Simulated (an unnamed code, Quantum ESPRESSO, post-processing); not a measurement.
# Screening and band shifts of honeycomb InAs, 2 layers, AA stacking, part 2 of 2

Aim: how honeycomb InAs, 2 layers, AA stacking screens a field along its normal, and what the field does to its bands.

Quantum ESPRESSO 7.5; plane-wave DFT, LDA, GBRV ultrasoft pseudopotentials; geometry and cross-check by the unnamed code with PAW datasets.

So far. Step 13 (Band structure: field 0.3 V/Å): Along this path the valence top lies at K and the conduction bottom at Γ. Step 14 (Valence density): The density integrates to 36.000 electrons, as the 36 of the input ask.

### Step 17. Polarisability from the dipole between 0 and 0.1 V/A

Read from the output:

| Property | Result |
| --- | --- |
| change of slope in the vacuum | 0.09998 eV/Å |
| polarisability a cell | 9.400 Å³ |
| sheet polarisability 4πα/A | 7.292 Å |

Table of change of the potential energy, second field less first by z:

z (Å), change of the potential energy, second field less first (eV) and a bar from the least value:
```
        0     -0.361 ######
        1     -0.620 
        2     -0.520 ##
        3     -0.420 #####
        4     -0.320 #######
        5     -0.220 ##########
        6     -0.124 ############
        7     -0.049 ##############
        8     -0.024 ###############
        9     -0.020 ###############
       10     -0.017 ###############
       11      0.005 ################
       12      0.021 ################
       13      0.022 ################
       14      0.029 ################
       15      0.070 #################
       16      0.154 ###################
       17      0.252 ######################
       18      0.351 ########################
       19      0.451 ###########################
       20      0.551 #############################
       21      0.581 ##############################
```

### Step 18. Dipole against field

Table of dipole along the normal, dipole moment by applied field:

| applied field (V/Å) | dipole along the normal, dipole moment (e·Å) |
| --- | --- |
| 0.000 | 0.128 |
| 0.100 | 0.193 |
| 0.200 | 0.258 |
| 0.300 | 0.322 |

### Step 19. Cross-check with the unnamed code: field 0.1 V/Å

As a check, the same structure is run in the unnamed code.

Level of this step: plane-wave DFT, PBE, unnamed-code PAW (unnamed code).

The input, input.yaml:

```yaml
crystal:
  lattice:
    - [4.3249131561, 0.0, 0.0]
    - [-2.1624565781, 3.7454846624, 0.0]
    - [0.0, 0.0, 21.62]
  atoms:
    - { symbol: As, position: [0.6666666667, 0.3333333333, 0.3826474956] }
    - { symbol: In, position: [0.3333333333, 0.6666666667, 0.415073544] }
    - { symbol: As, position: [0.6666666667, 0.3333333333, 0.5848253172] }
    - { symbol: In, position: [0.3333333333, 0.6666666667, 0.6174536432] }
kpoints:
  mp_grid: { grid: [6, 6, 1] }
hamiltonian:
  xc: pbe
scf:
  occupations: { method: fermi_dirac, width: 0.054 }
  convergence: { dr2_threshold: 1.0e-09 }
efield:
  axis: 3
  dipole_correction: true
  ramp_position: 0.97
  ramp_width: 0.04
  amplitude: 0.1
output:
  write_potential: true
  write_density: true
  volumetric_format: npy
```

Launch:

```console
$ dft run input.yaml --threads 4 --pin off --max-ram 8192MiB --backend cpu --events-out ev --progress --plain --runs-dir out
```

Wall time 4 s (4 threads of Arm Neoverse V1, shared host); peak memory 0.61 GiB; 13 s of CPU time.

Read from the output:

```
free energy             : -20907.2893 eV
energy at zero smearing : -20907.2875 eV
smearing term TS        : 0.003506 eV
Fermi energy            : -0.5336 eV
gap by band count       : 0.2272 eV
dipole along the normal : 0.2119 e·Å
```

At 0.1 V/Å the unnamed code's dipole is 0.2119 e Å against 0.1928 from pw.x, under another functional.

### Step 20. Cross-check with the unnamed code: field -0.1 V/Å

input.yaml is the input of step 19 with these lines changed:

```diff
@@ -22,3 +22,3 @@
   ramp_width: 0.04
-  amplitude: 0.1
+  amplitude: -0.1
 output:
```

The job ended after 3.5 s (4 threads; peak memory 0.61 GiB; 13 s of CPU time).

This step gave:

* free energy: -20907.2599 eV
* energy at zero smearing: -20907.2574 eV
* smearing term TS: 0.005112 eV
* Fermi energy: -0.5616 eV
* gap by band count: 0.1541 eV
* dipole along the normal: 0.08097 e·Å

### Step 21. Dipole against field, the unnamed code

Dipole along the normal, dipole moment against applied field:

| applied field (V/Å) | dipole along the normal, dipole moment (e·Å) |
| --- | --- |
| -0.1000 | 0.0810 |
| 0.0000 | 0.147 |
| 0.1000 | 0.212 |

### Step 22. SCF with pw.x, with smearing = mp, degauss = 0.002 and nosym = True

How much does a setting matter? One run is repeated with a change.

Level of this step: plane-wave DFT, LDA, GBRV ultrasoft pseudopotentials (Quantum ESPRESSO 7.5).

The input, f1.w0.in:

```
&control
  prefix = 'f1.w0'
  outdir = './out'
  pseudo_dir = './pseudo'
  calculation = 'scf'
  tprnfor = .true.
  tefield = .true.
  dipfield = .true.
/
&system
  ibrav = 0
  nat = 4
  ntyp = 2
  ecutwfc = 40
  ecutrho = 200
  occupations = 'smearing'
  smearing = 'mp'
  degauss = 0.002
  edir = 3
  emaxpos = 0.97
  eopreg = 0.04
  eamp = 0.00194469
  nosym = .true.
/
&electrons
  conv_thr = 1e-09
  mixing_beta = 0.4
  electron_maxstep = 120
  mixing_mode = 'plain'
/
ATOMIC_SPECIES
  As  74.9216  as_lda_v1.uspp.F.UPF
  In  114.8180  in_lda_v1.4.uspp.F.UPF
CELL_PARAMETERS angstrom
  4.32491315612067 -0.00000000000000 -0.00000000000000
  -2.16245657806033 3.74548466236203 0.00000000000000
  -0.00000000000000 -0.00000000000000 21.62000000000000
ATOMIC_POSITIONS crystal
  As  0.666666666667 0.333333333333 0.382647495631
  In  0.333333333333 0.666666666667 0.415073543986
  As  0.666666666667 0.333333333333 0.584825317193
  In  0.333333333333 0.666666666667 0.617453643190
K_POINTS automatic
  6 6 1 0 0 0
```

Launch:

```console
$ OMP_NUM_THREADS=1 mpirun -n 4 pw.x -nk 2 -in f1.w0.in > f1.w0.out
```

The run ended without convergence. The estimated SCF accuracy went from 12.2 Ry in the first cycle kept to 1.4e-09 Ry at best and 7.5e-09 Ry in the last.

More iterations help only where the error still falls; otherwise the mixing, the start or the set-up has to change.

### Step 23. Worked from the printed numbers

α = Δp/E = (0.19283 − (0.12756)) e Å / 0.1 V/Å = 0.6527 e Å²/V; times e/(4πε₀) = 14.40 V Å this is 9.398 Å³. With A = 16.199 Å², 4πα/A = 7.291 Å.

### Step 24. Summary of results

```
polarisability along the normal, a cell    : 9.40 Å³
sheet polarisability 4πα/A                 : 7.29 Å
dipole without a field                     : 0.128 e·Å
Kohn-Sham ionisation potential, upper face : 4.16 eV
gap along the path at 0 V/Å                : 0.13 eV
gap along the path at 0.2 V/Å              : 0.19 eV
gap along the path at 0.3 V/Å              : 0.23 eV
```

**Reading.** The sheet answers a field with a polarisability of 9.40 Å³ a cell, or 4πα/A = 7.29 Å (LDA, GBRV ultrasoft). In pw.x the dipole follows the field linearly over the range tried. A perfect conductor 7.29 Å thick would screen alike; the outer atoms lie 5.08 Å apart. At 0.1 V/Å the sheet takes 0.729 eV off the potential drop. At 0.2 V/Å the gap along the path goes from 0.13 to 0.19 eV. Quantum ESPRESSO and the unnamed code give 9.400 and 9.425 Å³ for the polarisability (pw.x from 0 and 0.1 V/Å, the unnamed code from ±0.1 V/Å, under PBE), which agree. The ions stay at their zero-field places, so this is the electrons' response alone. Semilocal gaps are too small, and in strong fields empty levels can belong to the vacuum. Spin-orbit coupling is left out; depending on the atoms that carry the levels of interest, it can split and shift them by tens to hundreds of meV.

[Logs are printed without paths, hosts, clocks, repeated set-up lines and the standing remarks that a program may print on its own settings, such as how far it seeks lower states.]

[Hosts, paths, dates, database ids (printed as entryN), source tags and the programs' standing remarks are cut or masked in the printed files.]

[Maps of the electrostatic potential energy from the unnamed code leave out the sawtooth potential of an applied field or a dipole correction, so their vacuum need not be flat; planar profiles and work functions include it.]
